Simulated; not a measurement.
# Phonons of Au(111) film of 3 layers, part 2 of 3

Question: is the lattice of Au(111) film of 3 layers stable, and if so, what are its coupling constant and resistivity?

DFT PBEsol, scalar-relativistic, plane waves, PAW.

So far: Set-up; Relaxing cell and atoms.

### 3. Relaxing tightly for phonons

No force is left; the cell is relaxed once more with another smearing and tight thresholds.

The input, input.yaml:

```yaml
crystal:
  lattice:
    - [2.7796432688, 0.0, 0.0]
    - [-1.3898216344, 2.4072416842, 0.0]
    - [0.0, 0.0, 33.22235726]
  atoms:
    - { symbol: Au, position: [0.0, 0.0, 0.1610502034] }
    - { symbol: Au, position: [0.3333333333, 0.6666666667, 0.2364549252] }
    - { symbol: Au, position: [0.6666666667, 0.3333333333, 0.311859647] }
  periodic: [true, true, false]
kpoints:
  mp_grid: { grid: [12, 12, 1] }
hamiltonian:
  xc: pbesol
scf:
  occupations: { method: methfessel_paxton, width: 0.2 }
output:
  forces: true
  stress: true
  eigenvalues: true
  write_density: true
  write_potential: true
  elf: true
  volumetric_format: npy
relax:
  adjacent_minimum: "off"
  f_tol: 0.001
  max_steps: 60
  cell: { stress_2d_tol: 0.002 }
```

Started as:

```console
dft run input.yaml --threads 4 --pin off --max-ram 16384MiB --backend cpu --events-out ev --progress --plain --runs-dir out
```

Numbers of over 12 decimals in the logs are rounded to 6 here.

Output:

```text
[the first part of the log is left out]
  E_vpaw       = -1091.464769  (= ΣTr[D̂ρ^β])
  E_aug_tail   = 0.004132  (compensation charges beyond the density's cutoff)
  E_ewald      = 121706.604378
  E_core_change = 0.928437  (= ΣΔE_core)
  E_smearing   = 0.000138  (= −TS)
  E_closure    = 0.000000  (closes the sum)
  Σ components = -39020.545138   (vs F -39020.545138, Δ=0.00e0)
[...]
--- 2D stress c σ (N/m, compression-positive) ---
        0.000115       0.000000       0.000000
        0.000000       0.000115       0.000000
        0.000000       0.000000       0.000000
  P = ½ c Tr σ = 0.0001 N/m
--- Band table (eV; the first three rows and the last of 19) ---
[...]
° read free of the cell's end (the report's vacuum.weakly_bound_levels)
--- Relaxed structure (4 steps of the walk, 4 accepted, 1 SCFs on fresh bases) ---
[...]
cell:  # Å, volume = 222.2142 Å³
    - [2.779107, 0.0, 0]
    - [-1.389554, 2.406778, 0]
    - [0, 0, 33.22235726]
  atoms:
    - { symbol: Au, position: [0, 0, 0.161001] }
    - { symbol: Au, position: [0.333333, 0.666667, 0.2364549252] }
    - { symbol: Au, position: [0.666667, 0.333333, 0.311909] }
```

Elapsed: 15 s, on 4 threads of Arm Neoverse V2, shared host; peak memory 0.59 GiB; 56 s of CPU time.

Little changed from the start: no atom moved by 0.005 Å and no cell edge by 0.1 %.

ELF in the ca plane at fractional y = 0.000, with atoms of Au within 0.2 Å of it. It is the smooth field of the valence electrons, not physical close to the nuclei.

Ten even steps from '0' (0.00) to '9' (0.72), each cell a mean:
```
00000000012457897532233211223332110000000000
00000000012346776422333322233333210000000000
00000000001234444323455422345543210000000000
00000000001223332223566432355553311000000000
00000000001233333223455432345543310000000000
00000000012345665322344322234433210000000000
00000000012357887532233221223332210000000000
00000000012457997532222211123332110000000000
```
Columns run along c (16.0 Å, from fractional 0.00 to 0.48 of the cell), rows up along a (2.8 Å). Atoms in or near the plane, at fractional coordinates: Au at (0.16, 0.00).

Electrostatic potential energy in the ca plane at fractional y = 0.000, with atoms of Au within 0.2 Å of it. With pseudopotentials it is smooth inside the atoms' cores, unlike the true potential.

Values in eV, 5 rows by 16 columns, each cell a mean:
```
  0   0   0  -1 -19 -50 -17  -5  -5  -3  -6  -2   0   0   0   0
  0   0   0   0  -6 -22  -6 -14 -14  -6 -20  -5   0   0   0   0
  0   0   0   0  -3  -8  -4 -20 -20  -8 -29  -7   0   0   0   0
  0   0   0   0 -10 -36 -10 -10 -10  -5 -13  -4   0   0   0   0
  0   0   0  -1 -22 -51 -20  -4  -4  -2  -4  -2   0   0   0   0
```
Columns run along c (16.0 Å, from fractional 0.00 to 0.48 of the cell; values clipped at the 3rd and 97th percentile), rows up along a (2.8 Å). Atoms in or near the plane, at fractional coordinates: Au at (0.16, 0.00).

Valence density in the ca plane at fractional y = 0.000, with atoms of Au within 0.2 Å of it. It is the smooth field of the valence electrons, not physical close to the nuclei.

Values in e/Å³, 5 rows by 16 columns, each cell a mean:
```
 0  0  0  0  1  8  1  0  0  0  0  0  0  0  0  0
 0  0  0  0  0  1  0  1  1  0  1  0  0  0  0  0
 0  0  0  0  0  0  0  1  1  0  2  0  0  0  0  0
 0  0  0  0  1  3  1  0  0  0  1  0  0  0  0  0
 0  0  0  0  2 10  2  0  0  0  0  0  0  0  0  0
```
Columns run along c (16.0 Å, from fractional 0.00 to 0.48 of the cell), rows up along a (2.8 Å). Atoms in or near the plane, at fractional coordinates: Au at (0.16, 0.00).

### 4. Phonons by linear response: q 2×2×1, k 6×6×1

Before any scattering is computed, the phonons show whether the structure is a minimum.

The input, input.yaml:

```yaml
crystal:
  lattice:
    - [2.7791074929, 0.0, 0.0]
    - [-1.3895537464, 2.4067776887, 0.0]
    - [0.0, 0.0, 33.22235726]
  atoms:
    - { symbol: Au, position: [0.0, 0.0, 0.1610011612] }
    - { symbol: Au, position: [0.3333333333, 0.6666666667, 0.2364549252] }
    - { symbol: Au, position: [0.6666666667, 0.3333333333, 0.3119086892] }
  periodic: [true, true, false]
kpoints:
  mp_grid: { grid: [6, 6, 1] }
hamiltonian:
  xc: pbesol
scf:
  occupations: { method: methfessel_paxton, width: 0.2 }
output:
  eigenvalues: true
phonons:
  method: dfpt
  qmesh: [2, 2, 1]
  temperatures: { t_max: 1000, t_step: 50 }
  qpath:
    path:
      - [0.0, 0.0, 0.0]
      - [0.5, 0.0, 0.0]
      - [0.33333333, 0.33333333, 0.0]
      - [0.0, 0.0, 0.0]
    npoints: 10
```

Output:

```text
Warning: crystal.symmetry: narrowed to the stabiliser of the run's FFT grids — unitary ops 12 → 6. A phonons.method: dfpt run fills in the rows of the dynamical matrix that it does not solve by its symmetry operations, which is exact only for operations that map its FFT grids onto themselves: filled in by any other, the frequencies could depend on the order in which like atoms are typed, or, by more than the grids' own error, on where the crystal sits among the grids' points. Excluded: 6 operations. The run can therefore solve more perturbations, solve them on more k-points, or both, and cost more. [rest of the remark cut]
[...]
Crystal: 3 atoms, lattice volume = 222.214 Å³
Basis set: ecut = 420 eV, 4371 PW (Γ), exchange–correlation on 40×40×450 points (8 copies of the dense FFT grid, shifted against one another)
Bands: 35, of which v1, the nominal top of the filled ones, is band 29 counted from 1 (28 counted from 0)
Symmetry: 12 space group operations
k-points: 7 of 36 (irreducible under 6 space group operations, time reversal used)
[...]
SCF iter   1: F=—  HF=-39020.495956 eV  |F-HF|=—  |Δ(HF+E_count)|=         —  Δρ=5.60e-3  dr2=1.87e-1  ethr=1.77e-3  ⟨swp⟩=15.3  Hψ=1912  notcnv=0
[...]
SCF iter  12: F=-39020.462829 eV  HF=-39020.462829 eV  |F-HF|=7.28e-12  |Δ(HF+E_count)|=  5.31e-10  S|Δr|=    0.00e0  Δρ=3.34e-8  dr2=2.00e-12  ethr=1.00e-12  ⟨swp⟩=24.1  Hψ=2128  notcnv=0
SCF 1 converged in 12 iterations: F = -39020.462829 eV  dr2 = 2.00e-12
[...]
phonons: the bands overlap, so this run is a metal and interpolates without the dipole-dipole term. If the crystal is really an insulator or semiconductor, its LO-TO splitting is missing
NSCF: frozen V_eff on 7 k-points
WARN: eigensolver did not converge (k=4): 1 band(s) unlocked after 2 eigensolves, warm-restarted (20 sweeps on the last) at ethr=3.26e-12 eV (storage-precision floor; scheduled 1.00e-12 eV) (lowest unlocked band 34, counted from 0; max residual 1.31e-5 eV among the unlocked bands, 1.31e-5 eV over every band; other slots of this pass that fall short are told together in one closing line; warning suppressed until the next SCF loop or pass starts)
WARN: eigensolver did not converge in 2 slots of this pass, the one above among them; of largest residual over every band (k=6): 1 band(s) unlocked (lowest unlocked band 34, counted from 0; max residual 3.03e-5 eV among the unlocked bands, 3.03e-5 eV over every band); of lowest unlocked band (k=4): band 34
[...]
DFPT response loops at q = (0, 0, 0) (fractional): preconditioner auto → none (partly filled bands, converged f_vac=0.732); β = 0.50; Broyden in place of MSR1
[...]
SCF converged after 12 iterations
Stability not checked: this state was not tested for a lower state beside it, because cold or Methfessel-Paxton smearing, or corrected tetrahedra, fill the levels in a way that the test cannot read (fill_not_monotonic; see scf.lower_state_search)
Free energy (F): -39020.462829 eV
[...]
Internal energy: -39020.463874 eV  (E = F + TS)
E sigma→0 (E₀):  -39020.463090 eV
Entropy (-TS):   0.001045 eV (0.348 meV/atom)
Fermi energy:    -5.312289 eV
[...]
--- Band table (eV; the first three rows and the last of 7) ---
  k-point 0: bands = [... 25 lower, -7.9481, -7.9481, -7.6727, -7.6727, -7.4996, -5.7234, -0.9091 (-0.9098°), -0.1529 (-0.1837°), ... 2 higher]
  k-point 1: bands = [... 25 lower, -8.7296, -8.2112, -8.0539, -7.7028, -6.4677, -3.7914, -0.3586 (-0.3590°), 0.5806 (0.5482°), ... 2 higher]
  k-point 2: bands = [... 25 lower, -7.9043, -7.8392, -7.7003, -7.5481, -5.1046, -0.8589, 1.3344 (1.3344°), 2.3237 (2.3231°), ... 2 higher]
  k-point 6: bands = [... 25 lower, -7.9965, -7.9429, -2.0971, -1.7925, -1.7925, 0.2498, 0.3093, 0.3093, ... 2 higher]
  ° read free of the cell's end (the report's vacuum.weakly_bound_levels)
--- Phonons (Γ-DFPT): 6 representative perturbations + reference (Σ response iterations 26) ---
  ASR residual: 1.208e-4 → 0.000e0 eV/Å²; symmetrization residual: 7.276e-5 eV/Å²
  The last average, over the group as it would stand without the narrowing to the FFT grids, took up to 2.918e-5 eV/Å² of the zone centre's force constants
  ASR residual per site (eV/Å²): 4.40e-5 1.21e-4 9.10e-5
  Γ frequencies (cm⁻¹): 0.00 0.00 0.00 8.07 8.07 32.09 32.87 32.87 114.54
--- Phonons (arbitrary-q DFPT): 2 irreducible q on the 2×2×1 mesh ---
  q = [0.0000, 0.0000, 0.0000] (star 1, of the zone-centre solve; hermiticity 2.30e-5, symmetrization 4.34e-11, taken by the last average 4.61e-6): -0.00 0.00 0.00 8.07 8.07 32.09 32.87 32.87 114.54
  q = [0.0000, -0.5000, 0.0000] (star 3, 9 solved perturbations on 13 of 36 k-point pairs; hermiticity 5.69e-6, symmetrization 1.07e-6, taken by the last average 1.41e-6): 57.95 61.94 78.84 86.47 88.53 89.59 162.50 163.52 173.60
  sum rule: each row above includes the acoustic sum rule's correction from the zone centre's row sums; it moved no ω² by more than (0.41 cm⁻¹)²
  mesh force constants: q→R imaginary residual 8.72e-18; ASR residual 1.208e-4 → 0.000e0 eV/Å²; symmetrization residual 1.243e-14 eV/Å²
  interpolated dispersion: 31 rows × 9 modes
  density of states and harmonic sums: on the 26×26×1 q-mesh, interpolated from the force constants of a 2×2×1 supercell (no non-analytic term)
  largest difference from the sums on the solved wave vectors: F 6.72e-2 eV, S 1.29e-4 and C_V 6.20e-5 eV/K
  zero-point energy: 0.052334 eV/cell   skipped modes (ω ≤ 0): 6, of them read as no rigid motion or as one in doubt: 3 (2.663e-2 modes/cell left out, lowest -9.11 cm⁻¹)   left out of the sums: 3.45e-3 of the cell's modes: C_V's classical limit lies that fraction below 3 k_B per atom; for a crystal, a wire or a layer, F and S can be off by more, and a phonons.interpolated_qmesh denser along its periods is the remedy for the sampling
```

Wall time 50 s (4 threads); peak memory 0.87 GiB; 3 min of CPU time.

This step gave:

```
zero point energy                                                              : 0.05233 eV/cell
share of imaginary modes in the plain interpolation between solved wavevectors : 0.0015
highest frequency, solved or plainly interpolated                              : 173.6 cm⁻¹
```

Solved on the 2×2×1 mesh alone; all other wavevectors are interpolated. Phonon branches along the path, in cm⁻¹:

| point | branch 1 | branch 2 | branch 3 | branch 4 | branch 5 | branch 6 | branch 7 | branch 8 | branch 9 |
| --- | --- | --- | --- | --- | --- | --- | --- | --- | --- |
| Γ | 0 | 0 | 0 | 8 | 8 | 32 | 33 | 33 | 114 |
| halfway | 33 | 48 | 60 | 64 | 68 | 97 | 116 | 119 | 125 |
| M | 58 | 62 | 79 | 86 | 88 | 90 | 162 | 164 | 174 |
| halfway | 59 | 62 | 75 | 107 | 110 | 112 | 156 | 158 | 166 |
| K | 64 | 64 | 69 | 138 | 138 | 138 | 143 | 146 | 146 |
| halfway | 37 | 52 | 78 | 78 | 80 | 97 | 124 | 128 | 132 |
| Γ | 0 | 0 | 0 | 8 | 8 | 32 | 33 | 33 | 114 |

The phonon branches as a text plot (rows in cm⁻¹):

```
    170 |                 **********
    162 |               *********** **
    155 |             ****         ******  *******
    147 |             **             ***************
    139 |           **                  ***       **
    132 |           **                ***  **       **
    124 |         **                 ***     **     **
    117 |***      **                *        **       ***    ****
    109 |   ******                 *           ***    *******
    101 |       **              ***            *****
     94 |       ******        ****                *********
     86 |     **      *********                   **     **
     79 |     **    ****************         *****  **
     71 |     **  ****              *********              **
     63 |   **    **      ************************    ***
     56 |   **  **  ****************         **   **     ****
     48 |   ********  ****                     ************  ***
     41 | ********  **                              **   ****
     33 |*****    **                                  ***  ******
     25 | ****  **                                           ***
     18 | **  **                                         **  ***
     10 |*****                                             **   *
      3 |*                                                      *
     -5 | **                                                 ***
         Γ                   M           K                      Γ
```

The modes, Au has structure finer than the step of the table below, so its rows give means over 5 cm⁻¹, whole bins alone (the curve runs from -18.9 to 188 cm⁻¹). Peaks (cm⁻¹: height): 60.6: 0.127, 81.5: 0.101, 111.4: 0.0686, 151.8: 0.087.

Phonopy on the run's constants, 21x21x1 mesh, Gaussian sigma 2.0 cm⁻¹. Modes, Au against wavenumber; means over each step:

wavenumber (cm⁻¹), modes, Au (1/cm⁻¹/cell) and a bar:
```
      -15      0.000 
      -10      0.002 
       -5      0.002 #
        0      0.003 #
        5      0.003 #
       10      0.005 #
       15      0.008 ##
       20      0.014 ###
       25      0.017 ####
       30      0.025 ######
       35      0.037 #########
       40      0.042 ##########
       45      0.061 ###############
       50      0.066 ################
       55      0.097 ########################
       60      0.122 ##############################
       65      0.074 ##################
       70      0.047 ###########
       75      0.070 #################
       80      0.098 ########################
       85      0.088 ######################
       90      0.081 ####################
       95      0.090 ######################
      100      0.060 ###############
      105      0.046 ###########
      110      0.061 ###############
      115      0.052 #############
      120      0.040 ##########
      125      0.036 #########
      130      0.036 #########
      135      0.034 ########
      140      0.034 ########
      145      0.057 ##############
      150      0.081 ####################
      155      0.083 ####################
      160      0.070 #################
      165      0.033 ########
      170      0.019 #####
      175      0.006 #
      180      0.000 
      185      0.000
```

No LO-TO term; unit eigenvectors of the mass-weighted matrix. Modes at Γ:

| mode | frequency (cm⁻¹) | symmetry |
| --- | --- | --- |
| 1 | 0.0 | unnamed |
| 2 | 0.0 | unnamed |
| 3 | 0.0 | unnamed |
| 4 | 8.1 | Eg |
| 5 | 8.1 | Eg |
| 6 | 32.1 | unnamed |
| 7 | 32.9 | unnamed |
| 8 | 32.9 | unnamed |
| 9 | 114.5 | A2u |

Displacements in mode 6 (32.1 cm⁻¹), the largest set to 1:
```
Au1  0.00  0.00  1.00
Au2  0.00  0.00  0.00
Au3  0.00  0.00 -1.00
```

Displacements in mode 9 (114.5 cm⁻¹), the largest set to 1:
```
Au1  0.00  0.00 -0.50
Au2  0.00  0.00  1.00
Au3  0.00  0.00 -0.50
```

Among the solved wavevectors the lowest mode, translations apart, is 8.1 cm⁻¹, so these are real on this k mesh.

(Part 2 of 3 ends here.)

[Logs are printed without paths, hosts, clocks, repeated set-up lines and the standing remarks that a program may print on its own settings, such as how far it seeks lower states.]

[Hosts, paths, dates, database ids (printed as entryN), source tags and the programs' standing remarks are cut or masked in the printed files.]
